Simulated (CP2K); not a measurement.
# Core excitations of nitrate monohydrate

Where do the core excitations of nitrate monohydrate lie (N K and O K edges), and which settings decide that?

Program: CP2K 2026.2. Level of theory: linear-response TDDFT with core-valence separation, all-electron GAPW. Results are calculated unless marked as measured.

Most raw output is cut from this account.

### Step 1. Set-up

Bond lengths: O1–N2 1.243 Å, N2–O3 1.243 Å, N2–O4 1.239 Å, O5–H6 0.984 Å, O5–H7 0.984 Å. Angles: O1–N2–O3 118.8°, O1–N2–O4 120.6°, O3–N2–O4 120.6°, H6–O5–H7 96.0°.

### Step 2. Relaxing the start structure

The start structure is a rough guess, built from the bonding pattern.

run.inp reads:

```
&GLOBAL
  PROJECT mol
  RUN_TYPE GEO_OPT
  PRINT_LEVEL LOW
  PREFERRED_DIAG_LIBRARY SCALAPACK
&END GLOBAL
&MOTION
  &GEO_OPT
    OPTIMIZER BFGS
    MAX_ITER 160
    MAX_FORCE 1.0E-3
    RMS_FORCE 6.0E-4
    MAX_DR 2.0E-2
    RMS_DR 1.0E-2
  &END GEO_OPT
&END MOTION
&FORCE_EVAL
  &DFT
    BASIS_SET_FILE_NAME BASIS_MOLOPT_UZH
    POTENTIAL_FILE_NAME POTENTIAL_UZH
    CHARGE -1
    &MGRID
      CUTOFF 320
      REL_CUTOFF 40
    &END MGRID
    &POISSON
      PERIODIC NONE
      PSOLVER WAVELET
    &END POISSON
    &SCF
      EPS_SCF 1.0E-6
      MAX_SCF 60
    &END SCF
    &XC
      &XC_FUNCTIONAL PBE
      &END XC_FUNCTIONAL
    &END XC
  &END DFT
  &SUBSYS
    &CELL
      ABC 10 10 10
      PERIODIC NONE
    &END CELL
    &TOPOLOGY
      &CENTER_COORDINATES
      &END CENTER_COORDINATES
    &END TOPOLOGY
    &COORD
      O    -0.315800   -1.165400    0.107000
      N     0.813900   -0.767700    0.441000
      O     1.086600    0.438400    0.310600
      O     1.652600   -1.558800    0.895300
      O    -1.376100    1.298000   -0.745500
      H    -1.409400    0.330100   -0.573700
      H    -0.451700    1.425400   -0.434600
    &END COORD
    &KIND O
      BASIS_SET TZV2P-MOLOPT-PBE-GTH-q6
      POTENTIAL GTH-PBE-q6
    &END KIND
    &KIND N
      BASIS_SET TZV2P-MOLOPT-PBE-GTH-q5
      POTENTIAL GTH-PBE-q5
    &END KIND
    &KIND H
      BASIS_SET TZV2P-MOLOPT-PBE-GTH-q1
      POTENTIAL GTH-PBE-q1
    &END KIND
  &END SUBSYS
&END FORCE_EVAL
```

Run with:

```bash
$ OMP_NUM_THREADS=2 cp2k.psmp -i run.inp -o run.out
```

It took 2.1 min on 2 threads of Arm Neoverse V1, shared host; peak memory 0.63 GiB; 3.5 min of CPU time.

The optimisation converged. Bond lengths (Å): O1–N2 1.285, N2–O3 1.280, N2–O4 1.262, O–H 0.984.

### Step 3. N K edge, PBEh(45%), aug-cc-pVDZ

These atoms are excited: N2 (bonded to 3 O).

run.inp reads:

```
&GLOBAL
  PROJECT mol
  RUN_TYPE ENERGY
  PRINT_LEVEL LOW
  PREFERRED_DIAG_LIBRARY SCALAPACK
&END GLOBAL
&FORCE_EVAL
  &DFT
    BASIS_SET_FILE_NAME EMSL_BASIS_SETS
    POTENTIAL_FILE_NAME POTENTIAL
    AUTO_BASIS RI_XAS MEDIUM
    CHARGE -1
    &MGRID
      CUTOFF 300
      REL_CUTOFF 50
      NGRIDS 5
    &END MGRID
    &QS
      METHOD GAPW
    &END QS
    &POISSON
      PERIODIC NONE
      PSOLVER WAVELET
    &END POISSON
    &SCF
      SCF_GUESS ATOMIC
      EPS_SCF 1.0E-07
      MAX_SCF 60
    &END SCF
    &XC
      &XC_FUNCTIONAL
        &HYB_GGA_XC_PBEH
          _BETA 0.45
        &END HYB_GGA_XC_PBEH
      &END XC_FUNCTIONAL
      &HF
        FRACTION 0.45
        &MEMORY
          MAX_MEMORY 4800
        &END MEMORY
      &END HF
    &END XC
    &XAS_TDP
      &DONOR_STATES
        DEFINE_EXCITED BY_INDEX
        ATOM_LIST 2
        STATE_TYPES 1s
        N_SEARCH 5
        LOCALIZE
      &END DONOR_STATES
      TAMM_DANCOFF T
      N_EXCITED 24
      GRID N 150 200
      &KERNEL
        RI_REGION 3
        &XC_FUNCTIONAL
          &HYB_GGA_XC_PBEH
            _BETA 0.45
          &END HYB_GGA_XC_PBEH
        &END XC_FUNCTIONAL
        &EXACT_EXCHANGE
          FRACTION 0.45
        &END EXACT_EXCHANGE
      &END KERNEL
    &END XAS_TDP
    &LOCALIZE
    &END LOCALIZE
  &END DFT
  &SUBSYS
    &CELL
      ABC 12 12 12
      PERIODIC NONE
    &END CELL
    &TOPOLOGY
      &CENTER_COORDINATES
      &END CENTER_COORDINATES
    &END TOPOLOGY
    &COORD
      O    -0.334759   -1.191492    0.079815
      N     0.821075   -0.767264    0.447622
      O     1.113339    0.475484    0.349278
      O     1.673763   -1.574191    0.911248
      O    -1.385550    1.305285   -0.759627
      H    -1.425743    0.336608   -0.593069
      H    -0.462125    1.415568   -0.435267
    &END COORD
    &KIND O
      BASIS_SET aug-cc-pVDZ
      POTENTIAL ALL
    &END KIND
    &KIND N
      BASIS_SET aug-cc-pVDZ
      POTENTIAL ALL
    &END KIND
    &KIND H
      BASIS_SET aug-cc-pVDZ
      POTENTIAL ALL
    &END KIND
  &END SUBSYS
&END FORCE_EVAL
```

Wall time 43 s (2 threads); peak memory 1.3 GiB.

133 basis functions. The leading line of an atom is its first one with 35 % of the strongest within 2.5 eV of its lowest line over the strength cut. The first lines with a strength over 0.0015, states within 0.01 eV together:

| atom | energy (eV) | states | strength, one atom |
| --- | --- | --- | --- |
| N2 (bonded to 3 O) | 399.61 | 1 | 0.0743 |
|  | 405.92 | 1 | 0.0023 |
|  | 407.35 | 1 | 0.0146 |
|  | 408.23 | 1 | 0.0070 |
|  | 408.36 | 1 | 0.0509 |
|  | 408.85 | 1 | 0.0226 |
|  | 409.69 | 1 | 0.0030 |

On this uncorrected scale the thresholds (GW2X ionisation energy less its shift, from the run below) lie at N2 402.9 eV; lines above them are discretised continuum.

Broadened with Gaussians of full width 0.5 eV, alike atoms added (oscillator strength per eV; rows of zeros left out):

| E (eV) | sum |
| --- | --- |
| 399.00 | 0.002 |
| 399.25 | 0.034 |
| 399.50 | 0.122 |
| 399.75 | 0.112 |
| 400.00 | 0.026 |
| 400.25 | 0.002 |
| 405.50 | 0.001 |
| 405.75 | 0.003 |
| 406.00 | 0.004 |
| 406.25 | 0.002 |
| 406.75 | 0.001 |
| 407.00 | 0.007 |
| 407.25 | 0.025 |
| 407.50 | 0.022 |
| 407.75 | 0.009 |
| 408.00 | 0.031 |
| 408.25 | 0.097 |
| 408.50 | 0.095 |
| 408.75 | 0.057 |
| 409.00 | 0.034 |
| 409.25 | 0.008 |
| 409.50 | 0.004 |
| 409.75 | 0.007 |
| 410.00 | 0.011 |
| 410.25 | 0.019 |
| 410.50 | 0.019 |
| 410.75 | 0.046 |
| 411.00 | 0.060 |
| 411.25 | 0.043 |
| 411.50 | 0.032 |
| 411.75 | 0.033 |
| 412.00 | 0.045 |
| 412.25 | 0.029 |
| 412.50 | 0.006 |

### Step 4. GW2X correction, N K edge

Changed: GW2X switched on. The orbitals of the earlier run with this functional and basis are copied in, so most of the SCF is skipped.

run.inp: that of step 3 with these lines changed.

```diff
@@ -25,3 +25,3 @@
     &SCF
-      SCF_GUESS ATOMIC
+      SCF_GUESS RESTART
       EPS_SCF 1.0E-07
@@ -64,2 +64,4 @@
       &END KERNEL
+      &GW2X
+      &END GW2X
     &END XAS_TDP
```

The job ended after 13 s (2 threads; peak memory 1.2 GiB; 21 s of CPU time).

The closing ENERGY line (-355.009 Ha) differs from the SCF total energy (-356.491 Ha); it is printed after the GW2X step and isn't used here.

Against PBEh(45%) in aug-cc-pVDZ, the leading line moves by +5.28 eV, to 404.89 eV.

| atom | GW2X shift (eV) | core ionisation energy (eV) | leading line (eV) | term value (eV) |
| --- | --- | --- | --- | --- |
| N2 | 5.28 | 408.20 | 404.89 | 3.31 |

### Step 5. O K edge, PBEh(45%), aug-cc-pVDZ

These atoms are excited: O1 (bonded to N, takes 1 H bond), O3 (bonded to N, takes 1 H bond), O4 (bonded to N) and O5 (bonded to 2 H, gives 2 H bonds).

run.inp: that of step 4 with these lines changed.

```diff
@@ -45,4 +45,4 @@
         DEFINE_EXCITED BY_INDEX
-        ATOM_LIST 2
-        STATE_TYPES 1s
+        ATOM_LIST 1 3 4 5
+        STATE_TYPES 1s 1s 1s 1s
         N_SEARCH 5
@@ -52,3 +52,3 @@
       N_EXCITED 24
-      GRID N 150 200
+      GRID O 150 200
       &KERNEL
@@ -64,4 +64,2 @@
       &END KERNEL
-      &GW2X
-      &END GW2X
     &END XAS_TDP
```

The job ended after 22 s (2 threads; peak memory 1.3 GiB; 37 s of CPU time).

133 basis functions. The leading line of an atom is its first one with 35 % of the strongest within 2.5 eV of its lowest line over the strength cut. The first lines with a strength over 0.0015, states within 0.01 eV together:

| atom | energy (eV) | states | strength, one atom |
| --- | --- | --- | --- |
| O1 (bonded to N, takes 1 H bond) | 527.77 | 1 | 0.0258 |
|  | 531.41 | 1 | 0.0036 |
|  | 531.72 | 1 | 0.0191 |
|  | 532.56 | 1 | 0.0292 |
|  | 533.05 | 1 | 0.0062 |
|  | 533.69 | 1 | 0.0093 |
|  | 534.46 | 1 | 0.0057 |
| O3 (bonded to N, takes 1 H bond) | 527.76 | 1 | 0.0260 |
|  | 531.43 | 1 | 0.0025 |
|  | 531.77 | 1 | 0.0170 |
|  | 532.63 | 1 | 0.0306 |
|  | 533.06 | 1 | 0.0060 |
|  | 533.71 | 1 | 0.0104 |
|  | 534.48 | 1 | 0.0056 |
| O4 (bonded to N) | 527.50 | 1 | 0.0289 |
|  | 530.88 | 1 | 0.0020 |
|  | 532.79 | 1 | 0.0438 |
|  | 532.97 | 1 | 0.0056 |
|  | 533.14 | 1 | 0.0062 |
|  | 533.41 | 1 | 0.0064 |
|  | 534.60 | 1 | 0.0020 |
| O5 (bonded to 2 H, gives 2 H bonds) | 530.35 | 1 | 0.0083 |
|  | 530.54 | 1 | 0.0016 |
|  | 531.81 | 1 | 0.0105 |
|  | 532.16 | 1 | 0.0133 |
|  | 532.56 | 1 | 0.0069 |
|  | 532.71 | 1 | 0.0273 |
|  | 533.25 | 1 | 0.0064 |

On this uncorrected scale the thresholds (GW2X ionisation energy less its shift, from the run below) lie at O1 528.5, O3 528.5, O4 528.5 and O5 527.9 eV; lines above them are discretised continuum.

Broadened with Gaussians of full width 0.5 eV, alike atoms added (oscillator strength per eV; rows of zeros left out):

| E (eV) | sum | O1 | O3 | O4 |
| --- | --- | --- | --- | --- |
| 527.00 | 0.004 | 0.000 | 0.000 | 0.003 |
| 527.25 | 0.032 | 0.002 | 0.003 | 0.027 |
| 527.50 | 0.098 | 0.021 | 0.023 | 0.054 |
| 527.75 | 0.124 | 0.048 | 0.049 | 0.027 |
| 528.00 | 0.057 | 0.027 | 0.026 | 0.003 |
| 528.25 | 0.008 | 0.004 | 0.004 | 0.000 |
| 529.50 | 0.001 | 0.000 | 0.000 | 0.000 |
| 529.75 | 0.001 | 0.000 | 0.000 | 0.000 |
| 530.00 | 0.004 | 0.000 | 0.000 | 0.000 |
| 530.25 | 0.016 | 0.000 | 0.000 | 0.000 |
| 530.50 | 0.018 | 0.001 | 0.001 | 0.001 |
| 530.75 | 0.009 | 0.001 | 0.001 | 0.003 |
| 531.00 | 0.006 | 0.001 | 0.001 | 0.003 |
| 531.25 | 0.015 | 0.008 | 0.005 | 0.001 |
| 531.50 | 0.055 | 0.028 | 0.018 | 0.002 |
| 531.75 | 0.096 | 0.037 | 0.033 | 0.002 |
| 532.00 | 0.069 | 0.017 | 0.019 | 0.001 |
| 532.25 | 0.072 | 0.020 | 0.014 | 0.003 |
| 532.50 | 0.184 | 0.053 | 0.047 | 0.033 |
| 532.75 | 0.245 | 0.041 | 0.054 | 0.089 |
| 533.00 | 0.145 | 0.019 | 0.025 | 0.073 |
| 533.25 | 0.068 | 0.010 | 0.011 | 0.032 |
| 533.50 | 0.047 | 0.013 | 0.013 | 0.015 |
| 533.75 | 0.041 | 0.017 | 0.019 | 0.004 |
| 534.00 | 0.017 | 0.007 | 0.009 | 0.000 |
| 534.25 | 0.019 | 0.007 | 0.007 | 0.001 |
| 534.50 | 0.037 | 0.013 | 0.013 | 0.003 |
| 534.75 | 0.039 | 0.015 | 0.015 | 0.003 |
| 535.00 | 0.034 | 0.014 | 0.015 | 0.004 |
| 535.25 | 0.018 | 0.006 | 0.006 | 0.006 |
| 535.50 | 0.008 | 0.001 | 0.001 | 0.006 |
| 535.75 | 0.010 | 0.001 | 0.001 | 0.009 |
| 536.00 | 0.016 | 0.001 | 0.001 | 0.010 |
| 536.25 | 0.024 | 0.001 | 0.001 | 0.006 |
| 536.50 | 0.024 | 0.002 | 0.001 | 0.002 |
| 536.75 | 0.018 | 0.002 | 0.002 | 0.001 |
| 537.00 | 0.025 | 0.003 | 0.003 | 0.002 |
| 537.25 | 0.040 | 0.009 | 0.009 | 0.004 |
| 537.50 | 0.038 | 0.012 | 0.012 | 0.007 |
| 537.75 | 0.020 | 0.005 | 0.005 | 0.008 |
| 538.00 | 0.009 | 0.001 | 0.001 | 0.003 |
| 538.25 | 0.010 | 0.000 | 0.000 | 0.001 |
| 538.50 | 0.010 | 0.001 | 0.001 | 0.004 |

### Step 6. GW2X correction, O K edge

Changed: GW2X switched on. The orbitals of the earlier run with this functional and basis are copied in, so most of the SCF is skipped.

run.inp: that of step 5 with these lines changed.

```diff
@@ -64,2 +64,4 @@
       &END KERNEL
+      &GW2X
+      &END GW2X
     &END XAS_TDP
```

Wall time 23 s (2 threads); peak memory 1.3 GiB; 40 s of CPU time.

The closing ENERGY line (-355.009 Ha) differs from the SCF total energy (-356.491 Ha); it is printed after the GW2X step and isn't used here.

Against PBEh(45%) in aug-cc-pVDZ, the leading lines move by +4.58 eV (O1, to 532.35), +4.59 eV (O3, to 532.35), +4.70 eV (O4, to 532.20) and +5.79 eV (O5, to 537.60).

| atom | GW2X shift (eV) | core ionisation energy (eV) | leading line (eV) | term value (eV) |
| --- | --- | --- | --- | --- |
| O1 | 4.58 | 533.04 | 532.35 | 0.69 |
| O3 | 4.58 | 533.06 | 532.35 | 0.71 |
| O4 | 4.70 | 533.16 | 532.20 | 0.96 |
| O5 | 5.79 | 533.74 | 537.60 | -3.86 |

### Step 7. Another basis, N K edge

Changed: basis from aug-cc-pVDZ to 6-311G**.

run.inp: that of step 3 with these lines changed.

```diff
@@ -87,3 +87,3 @@
     &KIND O
-      BASIS_SET aug-cc-pVDZ
+      BASIS_SET 6-311G**
       POTENTIAL ALL
@@ -91,3 +91,3 @@
     &KIND N
-      BASIS_SET aug-cc-pVDZ
+      BASIS_SET 6-311G**
       POTENTIAL ALL
@@ -95,3 +95,3 @@
     &KIND H
-      BASIS_SET aug-cc-pVDZ
+      BASIS_SET 6-311G**
       POTENTIAL ALL
```

The job ended after 29 s (2 threads; peak memory 1.1 GiB; 46 s of CPU time).

Against PBEh(45%) in aug-cc-pVDZ, the leading line moves by -0.28 eV, to 399.33 eV. The next line of N2 over the strength cut lies 7.63 eV higher, against 6.31.

| atom | energy (eV) | states | strength, one atom |
| --- | --- | --- | --- |
| N2 (bonded to 3 O) | 399.33 | 1 | 0.0771 |
|  | 406.96 | 1 | 0.0015 |
|  | 408.22 | 1 | 0.0643 |
|  | 408.44 | 1 | 0.0101 |

### Step 8. Another basis, O K edge

Changed: basis from aug-cc-pVDZ to 6-311G**. The orbitals of the earlier run with this functional and basis are copied in, so most of the SCF is skipped.

run.inp: that of step 5 with these lines changed.

```diff
@@ -87,3 +87,3 @@
     &KIND O
-      BASIS_SET aug-cc-pVDZ
+      BASIS_SET 6-311G**
       POTENTIAL ALL
@@ -91,3 +91,3 @@
     &KIND N
-      BASIS_SET aug-cc-pVDZ
+      BASIS_SET 6-311G**
       POTENTIAL ALL
@@ -95,3 +95,3 @@
     &KIND H
-      BASIS_SET aug-cc-pVDZ
+      BASIS_SET 6-311G**
       POTENTIAL ALL
```

Wall time 14 s (2 threads); peak memory 1.1 GiB.

Against PBEh(45%) in aug-cc-pVDZ, the leading lines move by -0.61 eV (O1, to 527.16), -0.61 eV (O3, to 527.15) and -0.68 eV (O4, to 526.82); the strength of O1's goes from 0.0258 to 0.0269. For O5 the rule picks another line of the list in the two runs, so no shift is given. The next line of O1 over the strength cut lies 4.37 eV higher, against 3.64.

| atom | energy (eV) | states | strength, one atom |
| --- | --- | --- | --- |
| O1 (bonded to N, takes 1 H bond) | 527.16 | 1 | 0.0269 |
|  | 531.53 | 1 | 0.0494 |
|  | 532.68 | 1 | 0.0168 |
|  | 538.63 | 1 | 0.0089 |
| O3 (bonded to N, takes 1 H bond) | 527.15 | 1 | 0.0271 |
|  | 531.67 | 1 | 0.0479 |
|  | 532.73 | 1 | 0.0177 |
|  | 538.58 | 1 | 0.0073 |
| O4 (bonded to N) | 526.82 | 1 | 0.0303 |
|  | 531.85 | 1 | 0.0481 |
|  | 534.36 | 1 | 0.0060 |
|  | 535.17 | 1 | 0.0026 |
| O5 (bonded to 2 H, gives 2 H bonds) | 530.17 | 1 | 0.0119 |
|  | 530.96 | 1 | 0.0418 |
|  | 536.88 | 1 | 0.0068 |
|  | 538.58 | 1 | 0.0283 |

### Step 9. The N K edge level by level

| level | exact exchange (%) | N2 (eV) |
| --- | --- | --- |
| PBEh(45%) | 45 | 399.61 |
| PBEh(45%) + GW2X | 45 | 404.89 |

Leading lines.

### Step 10. The O K edge level by level

| level | exact exchange (%) | O1 (eV) | O3 (eV) | O4 (eV) | O5 (eV) |
| --- | --- | --- | --- | --- | --- |
| PBEh(45%) | 45 | 527.77 | 527.76 | 527.50 | 531.81* |
| PBEh(45%) + GW2X | 45 | 532.35 | 532.35 | 532.20 | 537.60* |

Leading lines; a star marks one with a weaker line over the strength cut below it.

### Step 11. What came out

```
N 1s ionisation energy, PBEh(45%) + GW2X  : N2 408.20 eV
O 1s ionisation energy, PBEh(45%) + GW2X  : O1 533.04, O3 533.06, O4 533.16 and O5 533.74 eV
N K edge, leading lines, PBEh(45%) + GW2X : N2 404.89 eV
O K edge, leading lines, PBEh(45%) + GW2X : O1 532.35 eV, O3 532.35 eV, O4 532.20 eV and O5 537.60 eV
```

At PBEh(45%) + GW2X the leading lines run from O4 (bonded to N) to O5 (bonded to 2 H, gives 2 H bonds) over 5.40 eV. Lines are vertical, at one geometry, with no vibrational structure. GW2X ionisation energies and lines can be off by 1 to 2 eV either way, and a good line position may hide errors that cancel. These values hold no scalar relativity, about 0.2 eV for N 1s. Rydberg lines, and the discretised continuum above threshold, depend on the basis and the box. This is one low-energy arrangement of the cluster, relaxed without a dispersion correction; others exist. The ion (charge -1) is isolated, with no counter-ion or solvent. In an isolated anion many lines lie above the ionisation threshold and are held only by the finite basis.

[Logs are printed without paths, hosts, clocks, repeated set-up lines and the standing remarks that a program may print on its own settings, such as how far it seeks lower states.]

[Hosts, paths, dates, database ids (printed as entryN), source tags and the programs' standing remarks are cut or masked in the printed files.]
